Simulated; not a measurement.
# Simulated STM of Cr monolayer on Mo(110), started antiferromagnetic, part 2 of 3

Wanted: filled- and empty-state images of Cr monolayer on Mo(110), started antiferromagnetic.

Plane-wave DFT, PBE, built-in PAW (the session's first sound run).

So far, work function, upper face (eV): step 2 (relaxation) 4.34.

## Step 3: Images and spectra (continued)

Band density in the ca plane at fractional y = 0.000, with atoms of Mo and Cr within 0.2 Å of it.

Ten steps, logarithmic in the rise over the least value, from '0' (0.00 Å⁻³) to '9' (0.77 Å⁻³), each cell a mean:
```
56642111122344432212113689753210000000000000
45431111111234321122222455543210000000000000
33221122111122211122221223433210000000000000
33222233221111111234322223332210000000000000
33222344431111111345432222322110000000000000
32223444432111112455543222222110000000000000
33222444432111112455443222222110000000000000
33222334321111111244432223332110000000000000
33221222211122211123322223332210000000000000
44321111111133321122221234443210000000000000
56532111112344432122212577653210000000000000
66642111122454442211123799853210000000000000
```
Columns run along c (16.0 Å, from fractional 0.32 to 0.94 of the cell), rows up along a (4.5 Å). Atoms in or near the plane, at fractional coordinates: Mo at (0.33, 0.00), Mo at (0.42, 0.50), Mo at (0.50, 0.00), Mo at (0.59, 0.50), Cr at (0.67, 0.00).

By hand: a state at energy E under a flat barrier decays with κ = 0.512 √(barrier in eV) Å⁻¹. For the window at +0.2 V the mean barrier is 4.32 − (+0.10) = 4.22 eV, so κ = 1.05 Å⁻¹ for states at the zone centre; the fit gives 1.06 Å⁻¹. The two agree.

Over the biases and setpoints the corrugation runs from 0.0012 to 0.050 Å.

## Step 4: Another functional: hamiltonian.xc = "lda"

This step: plane-wave DFT, LDA, built-in PAW; Tersoff-Hamann images, but for the change named below.

The geometry is kept and the functional is LDA; other changes against the main runs: but for the change named below files.

input.yaml reads:

```yaml
crystal:
  lattice:
    - [4.4547727215, 0.0, 0.0]
    - [0.0, 3.15, 0.0]
    - [0.0, 0.0, 25.7793735128]
  atoms:
    - { symbol: Mo, position: [0.0, 0.0, 0.3297209684] }
    - { symbol: Mo, position: [0.5, 0.5, 0.3297209684] }
    - { symbol: Mo, position: [0.0, 0.5, 0.4161228494] }
    - { symbol: Mo, position: [0.5, 0.0, 0.4161228494] }
    - { symbol: Mo, position: [0.0, 0.0, 0.5032176356] }
    - { symbol: Mo, position: [0.5, 0.5, 0.503217626] }
    - { symbol: Mo, position: [0.0, 0.5, 0.5898519165] }
    - { symbol: Mo, position: [0.5, 0.0, 0.5898518994] }
    - { symbol: Cr, position: [0.0, 0.0, 0.6698934473], spin: 3.0 }
    - { symbol: Cr, position: [0.5, 0.5, 0.6698934357], spin: -3.0 }
magnetization:
  spin_polarized: true
kpoints:
  mp_grid: { grid: [14, 20, 1] }
hamiltonian:
  xc: lda
scf:
  occupations: { method: fermi_dirac, width: 0.05 }
  convergence: { dr2_threshold: 1.0e-09 }
  n_extra_bands: 22
efield:
  axis: 3
  dipole_correction: true
  ramp_position: 0.97
  ramp_width: 0.06
output:
  band_densities: [{ e_range: [-0.7, 0] }, { e_range: [0, 0.7] }]
  write_potential: true
  write_density: true
  volumetric_format: npy
```

Started as:

```bash
> dft run input.yaml --threads 4 --pin off --max-ram 12288MiB --backend cpu --events-out ev --progress --plain --runs-dir out
```

Wall time 3.4 min (4 threads of AMD EPYC 9R14 (Zen 4), shared host); peak memory 5.4 GiB.

Numbers from this step:

| Quantity | Value |
| --- | --- |
| energy at zero smearing | -45381.8871 eV |
| work function, upper face | 4.619 eV |
| work function, lower face | 4.917 eV |
| dipole along the normal | 0.02309 e·Å |
| decay constant at -0.7 V | 1.177 Å⁻¹ |
| decay constant at +0.7 V | 1.092 Å⁻¹ |
| step between the vacuum levels | -0.2977 eV |

Tip height over the top atom over a1 and a2. Constant current at the density 6.364e-04 e/Å^3, sample bias -0.7 V.

Ten even steps from '_' (2.991 Å) to '@' (3.006 Å):
```
--==++**%%@@@@@@@@%%**==::..______..::==**%%@@@@@@@@%%**++==
----++**%%@@@@@@@@%%##++--..______..--++##%%@@@@@@@@%%**++--
----==**##%%@@@@@@%%##++--::______::--++##%%@@@@@@%%##**==--
::----++##%%@@@@@@%%##++--::..__..::--++##%%@@@@@@%%##++----
::::--++**%%@@@@@@%%##**--::......::--**##%%@@@@@@%%**++--::
::::--==**%%@@@@@@@@%%**==--::::::--==**%%@@@@@@@@%%**==--::
....::--**##%%@@@@@@%%**++--::::::--++**%%@@@@@@%%##**--::..
__..::--++##%%@@@@@@%%##++----::----++##%%@@@@@@%%##++--::..
____::--++##%%@@@@@@%%##**==------==**##%%@@@@@@%%##++--::__
____..--++##%%@@@@@@@@%%**++------++**%%@@@@@@@@%%##++--..__
____..::==**%%@@@@@@@@%%**++==--==++**%%@@@@@@@@%%**==::..__
____..::==**%%@@@@@@@@%%**++==--==++**%%@@@@@@@@%%**==::..__
____..::==**%%@@@@@@@@%%**++==--==++**%%@@@@@@@@%%**==::..__
____..--++##%%@@@@@@@@%%**++------++**%%@@@@@@@@%%##++--..__
____::--++##%%@@@@@@%%##**==------==**##%%@@@@@@%%##++--::__
__..::--++##%%@@@@@@%%##++----::----++##%%@@@@@@%%##++--::..
....::--**##%%@@@@@@%%**++--::::::--++**%%@@@@@@%%##**--::..
::::--==**%%@@@@@@@@%%**==--::::::--==**%%@@@@@@@@%%**==--::
::::--++**%%@@@@@@%%##**--::......::--**##%%@@@@@@%%**++--::
::----++##%%@@@@@@%%##++--::..__..::--++##%%@@@@@@%%##++----
----==**##%%@@@@@@%%##++--::______::--++##%%@@@@@@%%##**==--
----++**%%@@@@@@@@%%##++--..______..--++##%%@@@@@@@@%%**++--
--==++**%%@@@@@@@@%%**==::..______..::==**%%@@@@@@@@%%**++==
--==++**%%@@@@@@@@%%**==::..______..::==**%%@@@@@@@@%%**++==
```
Columns: a1 from 0 to 0.967; rows upwards: a2 from 0 to 0.958.

Tip height over the top atom over a1 and a2. Constant current at the density 6.364e-04 e/Å^3, sample bias -0.7 V, tip polarisation 0.4 along the up spin.

Ten even steps from '0' (2.94 Å) to '9' (3.05 Å):
```
999999887655433333455678899999
999998877654433333445677889999
999998877654333233345677889999
999888776554332223345567788899
888887766543322222334566778888
888777665543221112234556677788
777776665433211111233456667777
777666654432111011123445666677
666666554332110001123345566666
666665544322100000122344556666
666655544321100000112344555666
666655544321100000112344555666
666655544321100000112344555666
666665544322100000122344556666
666666554332110001123345566666
777666654432111011123445666677
777776665433211111233456667777
888777665543221112234556677788
888887766543322222334566778888
999888776554332223345567788899
999998877654333233345677889999
999998877654433333445677889999
999999887655433333455678899999
999999887655433333455678899999
```
Columns: a1 from 0 to 0.967; rows upwards: a2 from 0 to 0.958.

Tip height over the top atom over a1 and a2. Constant current at the density 9.109e-04 e/Å^3, sample bias +0.7 V.

Values in Å, 12 rows by 16 columns, each cell a mean:
```
3.021 3.019 3.015 3.009 3.000 2.990 2.980 2.973 2.972 2.976 2.985 2.995 3.005 3.012 3.017 3.020
3.012 3.012 3.010 3.007 3.001 2.994 2.987 2.982 2.981 2.984 2.990 2.997 3.004 3.009 3.011 3.013
3.000 3.001 3.003 3.003 3.002 3.000 2.997 2.994 2.993 2.995 2.998 3.001 3.002 3.003 3.002 3.001
2.987 2.989 2.994 2.999 3.003 3.006 3.007 3.007 3.007 3.007 3.007 3.005 3.002 2.997 2.991 2.988
2.976 2.979 2.987 2.996 3.004 3.011 3.015 3.017 3.017 3.016 3.013 3.008 3.001 2.992 2.983 2.977
2.970 2.974 2.984 2.994 3.005 3.013 3.019 3.022 3.022 3.021 3.016 3.009 3.000 2.989 2.979 2.972
2.972 2.976 2.985 2.995 3.005 3.013 3.017 3.020 3.020 3.019 3.015 3.009 3.000 2.990 2.980 2.973
2.981 2.984 2.990 2.997 3.004 3.009 3.011 3.013 3.013 3.012 3.010 3.007 3.001 2.994 2.987 2.982
2.994 2.995 2.998 3.001 3.002 3.003 3.002 3.001 3.001 3.001 3.003 3.003 3.002 3.000 2.997 2.994
3.007 3.007 3.007 3.005 3.002 2.997 2.991 2.988 2.987 2.989 2.994 2.999 3.003 3.006 3.007 3.007
3.017 3.016 3.013 3.008 3.001 2.992 2.983 2.977 2.976 2.979 2.987 2.996 3.004 3.011 3.015 3.017
3.022 3.021 3.016 3.009 3.000 2.989 2.979 2.972 2.970 2.974 2.984 2.994 3.005 3.013 3.019 3.022
```
Columns: a1 from 0 to 0.967; rows upwards: a2 from 0 to 0.958.

Tip height over the top atom over a1 and a2. Constant current at the density 9.109e-04 e/Å^3, sample bias +0.7 V, tip polarisation 0.4 along the up spin.

Ten even steps from '_' (2.91 Å) to '@' (3.10 Å):
```
@@@@@@@@%%%%##**++==--::..__________..::--==++**##%%%%@@@@@@
@@@@@@@@%%####**++==--::..__________..::--==++**####%%@@@@@@
@@@@@@%%%%##****++==--::..__________..::--==++****##%%%%@@@@
@@%%%%%%####**++==----::..__________..::----==++**####%%%%%%
%%%%%%####****++==--::::..__________..::::--==++****####%%%%
%%########**++++==--::::..__________..::::--==++++**########
######******++====--::::..__________..::::--====++******####
**********++++====--::::....______....::::--====++++********
********++++====----::::....______....::::----====++++******
****++++++++====----::......______......::----====++++++++**
++++++++++======----::......______......::----======++++++++
++++++++++======----::......______......::----======++++++++
++++++++++======----::......______......::----======++++++++
****++++++++====----::......______......::----====++++++++**
********++++====----::::....______....::::----====++++******
**********++++====--::::....______....::::--====++++********
######******++====--::::..__________..::::--====++******####
%%########**++++==--::::..__________..::::--==++++**########
%%%%%%####****++==--::::..__________..::::--==++****####%%%%
@@%%%%%%####**++==----::..__________..::----==++**####%%%%%%
@@@@@@%%%%##****++==--::..__________..::--==++****##%%%%@@@@
@@@@@@@@%%####**++==--::..__________..::--==++**####%%@@@@@@
@@@@@@@@%%%%##**++==--::..__________..::--==++**##%%%%@@@@@@
@@@@@@@@%%%%##**++==--::..__________..::--==++**##%%%%@@@@@@
```
Columns: a1 from 0 to 0.967; rows upwards: a2 from 0 to 0.958.

Site moment by atom:

| atom | site moment (μB) |
| --- | --- |
| Mo1 | 0.06 |
| Mo2 | -0.06 |
| Mo3 | -0.01 |
| Mo4 | 0.01 |
| Mo5 | 0.07 |
| Mo6 | -0.07 |
| Mo7 | -0.23 |
| Mo8 | 0.23 |
| Cr9 | 2.23 |
| Cr10 | -2.23 |

The work function comes to 4.62 eV, +0.30 eV from the first level.

## Step 5: Another functional: hamiltonian.xc = "rpbe"

This step: plane-wave DFT, RPBE, built-in PAW; Tersoff-Hamann images, but for the change named below.

The geometry is kept and the functional is RPBE; other changes against the main runs: but for the change named below files.

input.yaml: that of step 4 with these lines changed.

```diff
@@ -21,3 +21,3 @@
 hamiltonian:
-  xc: lda
+  xc: rpbe
 scf:
```

Run time: 3.2 min. Hardware: 4 threads; peak memory 5.4 GiB.

This step gave:

```
energy at zero smearing   : -46463.8253 eV
work function, upper face : 4.169 eV
work function, lower face : 4.467 eV
decay constant at -0.7 V  : 1.100 Å⁻¹
decay constant at +0.7 V  : 1.011 Å⁻¹
```

Tip height over the top atom over a1 and a2. Constant current at the density 6.329e-04 e/Å^3, sample bias -0.7 V.

Ten even steps from '0' (2.987 Å) to '9' (3.008 Å):
```
566789999864210001246899998766
556789999864210001246899998765
455789999865310001356899998755
445678999875321012357899987654
334578999875422122457899987543
223467899876432223467899876432
122457899987543334578999875422
012357899987654445678999875321
001356899998755455789999865310
001246899998765556789999864210
001246899998766566789999864210
001246899998766666789999864210
001246899998766566789999864210
001246899998765556789999864210
001356899998755455789999865310
012357899987654445678999875321
122457899987543334578999875422
223467899876432223467899876432
334578999875422122457899987543
445678999875321012357899987654
455789999865310001356899998755
556789999864210001246899998765
566789999864210001246899998766
666789999864210001246899998766
```
Columns: a1 from 0 to 0.967; rows upwards: a2 from 0 to 0.958.

Tip height over the top atom over a1 and a2. Constant current at the density 6.329e-04 e/Å^3, sample bias -0.7 V, tip polarisation 0.4 along the up spin.

Ten even steps from '0' (2.91 Å) to '9' (3.07 Å):
```
999998877654332223345677889999
999998876654322222345667889999
999988876544322222344567888999
999888776543322122334567788899
888887766543221112234566778888
888877665443211111234456677888
887777655432211011223455677778
777776654432110001123445667777
777766554332100000123345566777
776666554322100000122345566667
666665544321100000112344556666
666665544321100000112344556666
666665544321100000112344556666
776666554322100000122345566667
777766554332100000123345566777
777776654432110001123445667777
887777655432211011223455677778
888877665443211111234456677888
888887766543221112234566778888
999888776543322122334567788899
999988876544322222344567888999
999998876654322222345667889999
999998877654332223345677889999
999998877654332223345677889999
```
Columns: a1 from 0 to 0.967; rows upwards: a2 from 0 to 0.958.

Tip height over the top atom over a1 and a2. Constant current at the density 1.058e-03 e/Å^3, sample bias +0.7 V.

Ten even steps from '0' (2.972 Å) to '9' (3.020 Å):
```
999998766432100000123466789999
999988766532210001223566788999
888887766543221112234566778888
777777766544322222344566777777
666666666555443334455566666666
555556666665555555556666665555
334455566666666666666666555443
222344566777777777777766544322
112234566778888888887766543221
001223566788999999988766532210
000123466789999999998766432100
000123466789999999998766432100
000123466789999999998766432100
001223566788999999988766532210
112234566778888888887766543221
222344566777777777777766544322
334455566666666666666666555443
555556666665555555556666665555
666666666555443334455566666666
777777766544322222344566777777
888887766543221112234566778888
999988766532210001223566788999
999998766432100000123466789999
999998766432100000123466789999
```
Columns: a1 from 0 to 0.967; rows upwards: a2 from 0 to 0.958.

Tip height over the top atom over a1 and a2. Constant current at the density 1.058e-03 e/Å^3, sample bias +0.7 V, tip polarisation 0.4 along the up spin.

Ten even steps from '_' (2.90 Å) to '@' (3.11 Å):
```
@@@@@@@@%%%%##**++==--::..__________..::--==++**##%%%%@@@@@@
@@@@@@@@%%####**++==--::..__________..::--==++**####%%@@@@@@
@@@@@@%%%%##****++==--::..__________..::--==++****##%%%%@@@@
@@@@%%%%%%##**++====--::..__________..::--====++**##%%%%%%@@
%%%%%%%%####**++==--::::..__________..::::--==++**####%%%%%%
%%%%######****++==--::....__________....::--==++****######%%
########****++++==--::....__________....::--==++++****######
######****++++====--::....__________....::--====++++****####
**********++++==----::....__________....::----==++++********
********++++====--::::....__________....::::--====++++******
******++++++====--::::....__________....::::--====++++++****
******++++++====--::::....__________....::::--====++++++****
******++++++====--::::....__________....::::--====++++++****
********++++====--::::....__________....::::--====++++******
**********++++==----::....__________....::----==++++********
######****++++====--::....__________....::--====++++****####
########****++++==--::....__________....::--==++++****######
%%%%######****++==--::....__________....::--==++****######%%
%%%%%%%%####**++==--::::..__________..::::--==++**####%%%%%%
@@@@%%%%%%##**++====--::..__________..::--====++**##%%%%%%@@
@@@@@@%%%%##****++==--::..__________..::--==++****##%%%%@@@@
@@@@@@@@%%####**++==--::..__________..::--==++**####%%@@@@@@
@@@@@@@@%%%%##**++==--::..__________..::--==++**##%%%%@@@@@@
@@@@@@@@%%%%##**++==--::..__________..::--==++**##%%%%@@@@@@
```
Columns: a1 from 0 to 0.967; rows upwards: a2 from 0 to 0.958.

Site moment by atom:

```csv
atom,site moment (μB)
Mo1,0.08
Mo2,-0.08
Mo3,-0.03
Mo4,0.03
Mo5,0.10
Mo6,-0.10
Mo7,-0.32
Mo8,0.32
Cr9,2.67
Cr10,-2.67
```

The work function comes to 4.17 eV, -0.15 eV from the first level.

## Step 6: A changed input

This step: plane-wave DFT, PBE, built-in PAW; Tersoff-Hamann images.

A run with a changed input: it repeats the earlier run that gave the images with kpoints.mp_grid.grid from [14, 20, 1] to [4, 5, 1]; its output block differs too.

input.yaml: that of step 5 with these lines changed.

```diff
@@ -19,5 +19,5 @@
 kpoints:
-  mp_grid: { grid: [14, 20, 1] }
+  mp_grid: { grid: [4, 5, 1] }
 hamiltonian:
-  xc: rpbe
+  xc: pbe
 scf:
```

Wall time 19 s (4 threads); peak memory 1.4 GiB.

```
                                                   quantity  this run  earlier run  difference
                             work function, upper face (eV)     4.248        4.317      -0.069
                             work function, lower face (eV)     4.555        4.620      -0.065
                              dipole along the normal (e·Å)   0.02378      0.02348      3.0e-4
                             decay constant at -0.7 V (Å⁻¹)     1.129        1.132     -0.0027
               corrugation at -0.7 V, setpoint from 3 Å (Å)   0.02030      0.01826      0.0020
corrugation at -0.7 V, setpoint from 3 Å, polarised tip (Å)    0.1220       0.1439      -0.022
                             decay constant at +0.7 V (Å⁻¹)     1.044        1.049     -0.0046
               corrugation at +0.7 V, setpoint from 3 Å (Å)   0.05087      0.05023      6.4e-4
```

What moves beyond 0.01 in its unit (for the dipole 0.5 % and 5e-5 e·Å, for corrugations under 0.1 Å a tenth of their size): work function, upper face (-0.0689 eV), work function, lower face (-0.065 eV), dipole along the normal (+0.000302 e·Å) and corrugation at -0.7 V, setpoint from 3 Å, polarised tip (-0.022 Å).

The change shows in the results, which are not taken further.

[end of part 2 of 3]

[Logs are printed without paths, hosts, clocks, repeated set-up lines and the standing remarks that a program may print on its own settings, such as how far it seeks lower states.]

[Hosts, paths, dates, database ids (printed as entryN), source tags and the programs' standing remarks are cut or masked in the printed files.]
